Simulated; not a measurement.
# WC (Qusongite, P-6m2): a volume series of phonon spectra

Wanted: mode Grüneisen parameters of WC (Qusongite) and a free-energy fit over volumes.

Main program and level: unnamed code; DFT PBEsol, scalar-relativistic, plane waves, PAW; PAW set soft_1.

**1. The starting structure**

It takes space group P-6m2 (No. 187, hexagonal). The conventional cell has a = 2.907 Å, b = 2.907 Å, c = 2.837 Å, α = 90.00°, β = 90.00°, γ = 120.00°. W has 6 C at 2.20 Å nearest. C has 6 W at 2.20 Å nearest. Farther neighbours are not listed.

**2. Probe on a coarse mesh**

A cheap single point shows whether the cell is a metal or an insulator and how far it is from rest; that sets the k-mesh and the occupations of what follows.

input.yaml

```yaml
crystal:
  lattice:
    - [2.9065, 0.0, 0.0]
    - [-1.45325, 2.5171028361, 0.0]
    - [0.0, 0.0, 2.8366]
  atoms:
    - { symbol: W, position: [0.0, 0.0, 0.0] }
    - { symbol: C, position: [0.6666666667, 0.3333333333, 0.5] }
kpoints:
  mp_grid: { grid: [9, 9, 6] }
hamiltonian:
  xc: pbesol
  pseudopotentials: { kind: paw, paw: { folder: soft_1 }, xc_functional: pbe }
scf:
  occupations: { method: gaussian, width: 0.1 }
  lower_state_search: "off"
output:
  forces: true
  stress: true
  eigenvalues: true
```

Started as:

```sh
$ dft run input.yaml --threads 18 --pin off --max-ram 92160MiB --backend cuda --events-out ev --progress --plain --runs-dir out --max-vram 78GiB
```

Numbers of over 12 decimals in the logs are rounded to 6 here.

What it wrote:

```text
Engine: dft, aarch64-unknown-linux-gnu
Pseudopotentials: kind: paw
Pseudopotential: W, paw, valence charge 14, recommended cutoff 420 eV (normal), soft_1/W.paw
Pseudopotential: C, paw, valence charge 4, recommended cutoff 420 eV (normal), soft_1/C.paw
Functional definition: PBEsol
  exchange = pbesol_x
  correlation = pbesol_c
device memory: the entry about to start is reckoned to put 1.0 GiB on a device that reports 180.7 GiB free (of which the cap on the GPU budget leaves the run 78.0 GiB)
GPU FFT provider: cuFFT
GPU libraries: cuBLAS 13.8.1, cuFFT 12.4.0, cuSOLVER 12.3.2
GPU matrix products: emulated (plane waves: as basis.precision tells), large ones in fixed point in workspaces of 1.00 GiB
Crystal: 2 atoms, lattice volume = 20.752 Å³
Basis set: ecut = 420 eV, 405 PW (Γ), exchange–correlation on 40×40×40 points (8 copies of the dense FFT grid, shifted against one another)
Bands: 13, of which v1, the nominal top of the filled ones, is band 9 counted from 1 (8 counted from 0)
Symmetry: 12 space group operations
Space group: P-6m2 (ITA 187), of the structure as read, at distance tolerance 2.7e-5 Å
k-points: 48 of 486 (time reversal used)
Non-local potential: W, projectors of the file, l = 0: 3, l = 1: 2, l = 2: 2, l = 3: 1
Non-local potential: C, projectors of the file, l = 0: 2, l = 1: 2, l = 2: 1
PAW form: soft (Blöchl's): semilocal exchange-correlation on the pseudo side does not see the compensation charge
PAW frozen core: W, regenerated for the run's functional, and the local potential with it (the file was generated under x = pbe(κ = 0.804, μ = 0.219515), c = pbe(β = 0.066725))
PAW frozen core: C, regenerated for the run's functional, and the local potential with it (the file was generated under x = pbe(κ = 0.804, μ = 0.219515), c = pbe(β = 0.066725))
PAW one-centre angular grid: W, 590 points (default); XC on 64 Gauss nodes
PAW one-centre angular grid: C, 110 points (default); XC on 64 Gauss nodes
Initial density: superposition of atomic densities (chi_scale 0.1, normalization cell, long waves kept (reshape's long-wave potential 0.00 eV rms))
Initial wavefunctions: pseudopotential atomic-orbital guess
GPU buffer pool allocated for 8000 grid points (all kernels)
GPU transforms: local potential and band sums: pruned to the plane-wave sphere, on 20×20×20
Functional: x = pbesol(κ = 0.804, μ = 0.123457), c = pbesol(β = 0.046)
SCF iter   1: F=—  HF=-10505.933130 eV  |F-HF|=—  |Δ(HF+E_count)|=         —  Δρ=1.29e-1  dr2=4.70e0  ethr=3.10e-3  ⟨swp⟩=5.0  Hψ=2987  notcnv=0
preconditioner: auto → none  [metal: Δε(μ)=0.070 eV  Ē_g=10.786 eV  σ=0.100 eV  W_gap=0.34  n_scr=8 (ndim 8)  ℏωp=25.8 eV  f_vac=0.000  D(μ)=0.18/eV (n_scr^D=0)  sad-step TF]
SCF iter   2: F=—  HF=-10505.352832 eV  |F-HF|=—  |Δ(HF+E_count)|=   5.80e-1  Δρ=9.16e-2  dr2=2.42e0  ethr=3.10e-3  ⟨swp⟩=2.0  Hψ=1196  notcnv=0
SCF iter   3: F=—  HF=-10504.738868 eV  |F-HF|=—  |Δ(HF+E_count)|=   6.14e-1  Δρ=8.05e-3  dr2=1.38e-2  ethr=3.10e-3  ⟨swp⟩=2.1  Hψ=1061  notcnv=0
SCF iter   4: F=—  HF=-10504.738205 eV  |F-HF|=—  |Δ(HF+E_count)|=   6.63e-4  Δρ=1.10e-3  dr2=1.12e-4  ethr=7.65e-5  ⟨swp⟩=1.0  Hψ=1010  notcnv=0
SCF iter   5: F=—  HF=-10504.738307 eV  |F-HF|=—  |Δ(HF+E_count)|=   1.02e-4  Δρ=2.45e-4  dr2=8.23e-6  ethr=6.20e-7  ⟨swp⟩=2.1  Hψ=936  notcnv=0
SCF iter   6: F=—  HF=-10504.738274 eV  |F-HF|=—  |Δ(HF+E_count)|=   3.30e-5  Δρ=2.69e-5  dr2=1.14e-7  ethr=4.57e-8  ⟨swp⟩=2.7  Hψ=964  notcnv=0
SCF iter   7: F=-10504.738274 eV  HF=-10504.738274 eV  |F-HF|=1.52e-9  |Δ(HF+E_count)|=   4.19e-8  Δρ=5.22e-6  dr2=3.17e-9  ethr=5.56e-10  ⟨swp⟩=5.1  Hψ=2949  notcnv=0
SCF 1 converged in 7 iterations: F = -10504.738274 eV  dr2 = 3.17e-9
  greatest PAW one-centre occupation: 0.999 electrons in one spin orbital (limit 2), on the W atom at site 0 (counted from 0), in its partial waves of l = 0
SCF converged after 7 iterations
Free energy (F): -10504.738274 eV
Harris-Foulkes:  -10504.738274 eV  (|F-HF|=1.52e-9)
Internal energy: -10504.734550 eV  (E = F + TS)
E sigma→0 (E₀):  -10504.736412 eV
Entropy (-TS):   -0.003725 eV (-1.862 meV/atom)
Fermi energy:    20.322787 eV
--- Per-component energies (eV) ---
  E_band       = -63.181224
  E_kinetic    = 509.008968
  E_local      = -603.883220  (includes V_loc(G=0)·N_el)
  E_nonlocal   = -0.149966
  E_hartree    = 246.939895
  E_xc         = -313.755362
  E_vxc        = -290.427806  (∫ρ·V_xc dr)
  E_paw        = -8546.878347  (= ΣΔE_a)
  E_vpaw       = -171.609429  (= ΣTr[D̂ρ^β])
  E_aug_tail   = 0.000166  (compensation charges beyond the density's cutoff)
  E_ewald      = -1796.259643
  E_core_change = 0.242958  (= ΣΔE_core)
  E_smearing   = -0.003725  (= −TS)
  E_closure    = -0.000000  (closes the sum)
  Σ components = -10504.738274   (vs F -10504.738274, Δ=0.00e0)
--- Forces (eV/Å), atoms counted from 1 ---
  atom   1  W     -0.00000000     0.00000000     0.00000000
  atom   2  C      0.00000000    -0.00000000     0.00000000
  max |Σ_I F_I| component: 1.99e-16 eV/Å
--- Stress (GPa, compression-positive) ---
       -2.424612       0.000000      -0.000000
        0.000000      -2.424612      -0.000000
       -0.000000      -0.000000      -4.775952
  P = ⅓ Tr σ = -3.2084 GPa (-32.084 kbar)
--- Band table (eV; the first three rows and the last of 48) ---
  k-point 0: bands = [... 5 lower, 15.9625, 16.9584, 16.9584, 20.3991, 23.5187, 23.5187, 25.9321, 25.9321]
  k-point 1: bands = [... 5 lower, 15.4946, 17.2571, 17.2571, 20.5495, 21.8985, 21.8985, 26.5316, 26.5316]
  k-point 2: bands = [... 5 lower, 13.5428, 17.9414, 17.9414, 20.1916, 20.1916, 22.3698, 25.6437, 25.6437]
  k-point 47: bands = [... 5 lower, 13.0512, 14.8973, 18.6969, 19.6520, 24.7051, 26.7071, 27.9206, 29.3732]
```

Wall time 1.6 s (1 × NVIDIA GB200 with 18 threads of Arm Neoverse V2, shared host); peak memory 1 GiB; 1.8 s of CPU time.

This step gave:

| Quantity | Value |
| --- | --- |
| pressure | -3.208 GPa |
| volume per atom | 10.38 Å³/atom |
| gap on the k-mesh | 0 eV |

The start is under -3.2 GPa at this level and looks like a metal on this mesh.

**3. Finding the static equilibrium**

Phonons are second derivatives about a minimum, so cell and atoms are relaxed first, inside the symmetry of the start.

input.yaml, as its differences from that of step 2:

```diff
@@ -9,3 +9,3 @@
 kpoints:
-  mp_grid: { grid: [9, 9, 6] }
+  mp_grid: { grid: [18, 18, 14] }
 hamiltonian:
@@ -20 +20,6 @@
   eigenvalues: true
+relax:
+  adjacent_minimum: "off"
+  f_tol: 0.005
+  max_steps: 80
+  cell: { stress_tol: 0.05 }
```

What it wrote:

```text
[...]
Crystal: 2 atoms, lattice volume = 20.752 Å³
Basis set: ecut = 420 eV, 405 PW (Γ), exchange–correlation on 40×40×40 points (8 copies of the dense FFT grid, shifted against one another)
Bands: 13, of which v1, the nominal top of the filled ones, is band 9 counted from 1 (8 counted from 0)
Symmetry: 12 space group operations
[...]
k-points: 296 of 4536 (time reversal used)
[...]
SCF iter   1: F=—  HF=-10505.932961 eV  |F-HF|=—  |Δ(HF+E_count)|=         —  Δρ=1.29e-1  dr2=4.67e0  ethr=3.10e-3  ⟨swp⟩=5.0  Hψ=18518  notcnv=0
[...]
SCF iter   2: F=—  HF=-10505.363174 eV  |F-HF|=—  |Δ(HF+E_count)|=   5.70e-1  Δρ=9.15e-2  dr2=2.42e0  ethr=3.10e-3  ⟨swp⟩=2.0  Hψ=7389  notcnv=0
[...]
SCF iter   6: F=-10504.745844 eV  HF=-10504.745844 eV  |F-HF|=5.35e-8  |Δ(HF+E_count)|=   3.45e-7  Δρ=2.37e-5  dr2=9.07e-8  ethr=5.56e-10  ⟨swp⟩=4.1  Hψ=20993  notcnv=0
SCF 1 converged in 6 iterations: F = -10504.745844 eV  dr2 = 9.07e-8
[...]
relax step   1: F+E_penalty+E_count = -10504.74584374 eV  Δ(F+E_penalty+E_count) = +0.000e0 eV  max|allowed force component| = 1.237e-16 eV/Å  Δτ_max = 0.0000 Å  P = -3.434 GPa  Ω = 20.752 Å³  (6 SCF iters, dr2 threshold 1.00e-7 eV, accepted)
[...]
Crystal: 2 atoms, lattice volume = 20.479 Å³
[...]
iter 1 solved again at ethr=9.97e-6 eV; its pass at ethr=3.10e-3 eV (dr2=1.80e-3 eV) is discarded
[...]
SCF iter   2: F=—  HF=-10504.747562 eV  |F-HF|=—  |Δ(HF+E_count)|=   3.25e-4  Δρ=1.04e-3  dr2=2.77e-4  ethr=9.71e-6  ⟨swp⟩=1.5  Hψ=4470  notcnv=0
[...]
SCF iter   6: F=-10504.747466 eV  HF=-10504.747466 eV  |F-HF|=7.28e-12  |Δ(HF+E_count)|=  5.09e-11  Δρ=4.63e-7  dr2=9.20e-12  ethr=2.00e-12  ⟨swp⟩=1.0  Hψ=10545  notcnv=0
SCF 2 converged in 6 iterations: F = -10504.747466 eV  dr2 = 9.20e-12
relax step   2: F+E_penalty+E_count = -10504.74746569 eV  Δ(F+E_penalty+E_count) = -1.622e-3 eV  max|allowed force component| = 8.327e-17 eV/Å  Δτ_max = 0.0000 Å  P = +1.922 GPa  Ω = 20.479 Å³  energy of the carried Pulay correction = +3.799e-4 eV  (6 SCF iters, dr2 threshold 2.00e-7 eV, accepted)
[...]
Crystal: 2 atoms, lattice volume = 20.578 Å³
[...]
SCF iter   6: F=-10504.747905 eV  HF=-10504.747905 eV  |F-HF|=1.82e-12  |Δ(HF+E_count)|=  3.64e-12  Δρ=1.71e-7  dr2=1.99e-12  ethr=1.00e-12  ⟨swp⟩=1.0  Hψ=10040  notcnv=0
SCF 3 converged in 6 iterations: F = -10504.747905 eV  dr2 = 1.99e-12
relax step   3: F+E_penalty+E_count = -10504.74790535 eV  Δ(F+E_penalty+E_count) = -4.397e-4 eV  max|allowed force component| = 1.758e-16 eV/Å  Δτ_max = 0.0000 Å  P = +0.054 GPa  Ω = 20.578 Å³  energy of the carried Pulay correction = +2.435e-4 eV  (6 SCF iters, dr2 threshold 2.00e-7 eV, accepted)
[...]
relax step   4: F+E_penalty+E_count = -10504.74797593 eV  Δ(F+E_penalty+E_count) = -7.058e-5 eV  max|allowed force component| = 1.018e-16 eV/Å  Δτ_max = 0.0000 Å  P = -0.064 GPa  Ω = 20.581 Å³  energy of the carried Pulay correction = +2.392e-4 eV  (6 SCF iters, dr2 threshold 2.00e-7 eV, accepted)
[...]
relax step   5: F+E_penalty+E_count = -10504.74798157 eV  Δ(F+E_penalty+E_count) = -5.641e-6 eV  max|allowed force component| = 4.163e-16 eV/Å  Δτ_max = 0.0000 Å  P = -0.000 GPa  Ω = 20.578 Å³  energy of the carried Pulay correction = +2.433e-4 eV  (7 SCF iters, dr2 threshold 6.02e-8 eV, accepted)
[...]
SCF iter   1: F=—  HF=-10504.747744 eV  |F-HF|=—  |Δ(HF+E_count)|=         —  Δρ=2.84e-5  dr2=2.39e-8  ethr=1.71e-8  ⟨swp⟩=3.5  Hψ=30684  notcnv=0
[...]
SCF iter   2: F=—  HF=-10504.747748 eV  |F-HF|=—  |Δ(HF+E_count)|=   3.62e-6  Δρ=1.38e-5  dr2=4.77e-9  ethr=1.33e-10  ⟨swp⟩=2.1  Hψ=6085  notcnv=0
[...]
SCF iter   8: F=-10504.747748 eV  HF=-10504.747748 eV  |F-HF|=0.00e0  |Δ(HF+E_count)|=    0.00e0  Δρ=2.76e-10  dr2=1.66e-17  ethr=1.00e-12  ⟨swp⟩=2.0  Hψ=10150  notcnv=0
SCF 6 converged in 8 iterations: F = -10504.747748 eV  dr2 = 1.66e-17
relax step   6: F+E_penalty+E_count = -10504.74774760 eV  Δ(F+E_penalty+E_count) = +2.340e-4 eV  max|allowed force component| = 3.886e-16 eV/Å  Δτ_max = 0.0000 Å  P = -0.012 GPa  Ω = 20.578 Å³  stress off target by 1.20e-2 GPa  SCF on the basis re-selected at this cell (its energy is not comparable with the rows above)  (8 SCF iters)
basis re-selected at this cell: Δ(F+E_penalty+E_count) = +2.340e-4 eV, ΔP = -0.012 GPa vs the last step (what re-selecting the basis moved, of the pressure what is left beyond the Pulay correction that the steps carried, after the strain that the cell walked since its last selection, with what the two solves' SCF thresholds leave and, on support functions, any second-order correction that the steps lacked; it is no m [...]
SCF converged after 8 iterations
Free energy (F): -10504.747748 eV
[...]
Internal energy: -10504.746494 eV  (E = F + TS)
E sigma→0 (E₀):  -10504.747121 eV
Entropy (-TS):   -0.001253 eV (-0.627 meV/atom)
Fermi energy:    20.494002 eV
[...]
--- Stress (GPa, compression-positive) ---
       -0.011981       0.000000      -0.000000
        0.000000      -0.011981      -0.000000
       -0.000000      -0.000000      -0.011392
  P = ⅓ Tr σ = -0.0118 GPa (-0.118 kbar)
--- Band table (eV; the first three rows and the last of 296) ---
  k-point 0: bands = [... 5 lower, 16.1153, 17.1184, 17.1184, 20.6105, 23.7602, 23.7602, 26.1833, 26.1833]
  k-point 1: bands = [... 5 lower, 16.0590, 17.1760, 17.1760, 20.5876, 23.3108, 23.3108, 26.4550, 26.4550]
  k-point 2: bands = [... 5 lower, 15.8093, 17.3432, 17.3432, 20.6648, 22.4241, 22.4241, 26.7673, 26.7673]
  k-point 295: bands = [... 5 lower, 13.1814, 15.0620, 18.9125, 19.8371, 24.9562, 27.0020, 28.2032, 29.6785]
--- Relaxed structure (5 steps of the walk, 5 accepted, 1 SCFs on fresh bases) ---
  F+E_penalty+E_count = -10504.74774760 eV   max|allowed force component| = 3.886e-16 eV/Å   (the final SCF, on the basis selected at the relaxed cell)
  cell:  # Å, volume = 20.5778 Å³
    - [2.898613, -8.756623950253563e-19, 0]
    - [-1.449306, 2.510272, 0]
    - [0, 0, 2.828056]
  atoms:
    - { symbol: W, position: [-3.700743415524894e-17, 0, 0.0] }
    - { symbol: C, position: [0.666667, 0.333333, 0.500000] }
```

Run time: 5.8 s. Hardware: 1 × NVIDIA GB200 with 18 threads; peak memory 1 GiB; 29 s of CPU time.

The steps of the relaxation:

| step | energy less that of the first step (eV) | largest force component (eV/Å) | pressure (GPa) | volume (Å³) |
| --- | --- | --- | --- | --- |
| 1 | 0.0000 | 0.0000 | -3.43 | 20.75 |
| 2 | -0.0016 | 0.0000 | 1.92 | 20.48 |
| 3 | -0.0021 | 0.0000 | 0.05 | 20.58 |
| 4 | -0.0021 | 0.0000 | -0.06 | 20.58 |
| 5 | -0.0021 | 0.0000 | 0.00 | 20.58 |
| 6* | -0.0019 | 0.0000 | -0.01 | 20.58 |

Relaxation steps marked * repeat the geometry before them on a plane-wave basis chosen anew for their cell, so energy and pressure can jump there.

Forces are held to the 12 operations that the run works with; a distortion that breaks them can't arise in this run.

| conventional cell, symmetrised | before | after | change |
| --- | --- | --- | --- |
| a (Å) | 2.907 | 2.899 | -0.3 % |
| b (Å) | 2.907 | 2.899 | -0.3 % |
| c (Å) | 2.837 | 2.828 | -0.3 % |
| volume (Å³/atom) | 10.38 | 10.29 | -0.8 % |

The relaxed structure:

```cif
data_structure
_symmetry_space_group_name_H-M 'P 1'
_symmetry_Int_Tables_number 1
_cell_length_a 2.8986
_cell_length_b 2.8986
_cell_length_c 2.8281
_cell_angle_alpha 90.000
_cell_angle_beta 90.000
_cell_angle_gamma 120.000
_cell_volume 20.58
loop_
_atom_site_label
_atom_site_type_symbol
_atom_site_fract_x
_atom_site_fract_y
_atom_site_fract_z
_atom_site_occupancy
W1 W 0.00000 0.00000 0.00000 1
C2 C 0.66667 0.33333 0.50000 1
```

This step gave:

```yaml
pressure: -0.01178 GPa
volume_per_atom: 10.29 Å³/atom
```

The relaxation ends with a pressure of -0.01 GPa.

**4. Tight relaxation**

The relaxation is repeated with tighter thresholds on force and stress, since phonons are sensitive to what is left; a change of mesh or smearing in the input moves the cell too.

input.yaml, the sections that differ from step 3:

```yaml
crystal:
  lattice:
    - [2.8986127343, 0.0, 0.0]
    - [-1.4493063672, 2.5102722637, 0.0]
    - [0.0, 0.0, 2.8280563965]
  atoms:
    - { symbol: W, position: [0.0, 0.0, 0.0] }
    - { symbol: C, position: [0.6666666667, 0.3333333333, 0.5] }
kpoints:
  mp_grid: { grid: [18, 18, 16] }
scf:
  occupations: { method: methfessel_paxton, width: 0.2 }
  lower_state_search: "off"
relax:
  adjacent_minimum: "off"
  f_tol: 0.001
  max_steps: 60
  cell: { stress_tol: 0.01 }
# hamiltonian, output: as in step 3
```

What it wrote:

```text
[...]
Crystal: 2 atoms, lattice volume = 20.578 Å³
Basis set: ecut = 420 eV, 405 PW (Γ), exchange–correlation on 40×40×40 points (8 copies of the dense FFT grid, shifted against one another)
Bands: 13, of which v1, the nominal top of the filled ones, is band 9 counted from 1 (8 counted from 0)
Symmetry: 12 space group operations
[...]
k-point 332: bands = [... 5 lower, 13.1814, 15.0623, 18.9128, 19.8366, 24.9554, 27.0016, 28.2028, 29.6778]
--- Relaxed structure (3 steps of the walk, 2 accepted, 1 SCFs on fresh bases) ---
[...]
cell:  # Å, volume = 20.5779 Å³
    - [2.898596, 2.8867450183677553e-11, 0]
    - [-1.449298, 2.510257, 0]
    - [0, 0, 2.828097]
  atoms:
    - { symbol: W, position: [-3.700743415524895e-17, 0, 0] }
    - { symbol: C, position: [0.666667, 0.333333, 0.5] }
[key lines of the parts left out:]
SCF converged after 4 iterations
Free energy (F): -10504.746435 eV
Fermi energy:    20.493507 eV
P = ⅓ Tr σ = -0.0001 GPa (-0.001 kbar)
```

The job ended after 4.1 s (1 × NVIDIA GB200 with 18 threads; peak memory 1 GiB).

Little changed from the start: no atom moved by 0.005 Å and no cell edge by 0.1 %.

Numbers from this step:

- pressure: -1.35e-4 GPa

The residual pressure is -1.4e-4 GPa, small enough for phonons.

[end of part 1 of 4]

[Logs are printed without paths, hosts, clocks, repeated set-up lines and the standing remarks that a program may print on its own settings, such as how far it seeks lower states.]

[Hosts, paths, dates, database ids (printed as entryN), source tags and the programs' standing remarks are cut or masked in the printed files.]

[A step with changed settings may run another functional than the one named; its input shows which.]

[Of the runs on displaced cells, only some may be shown.]
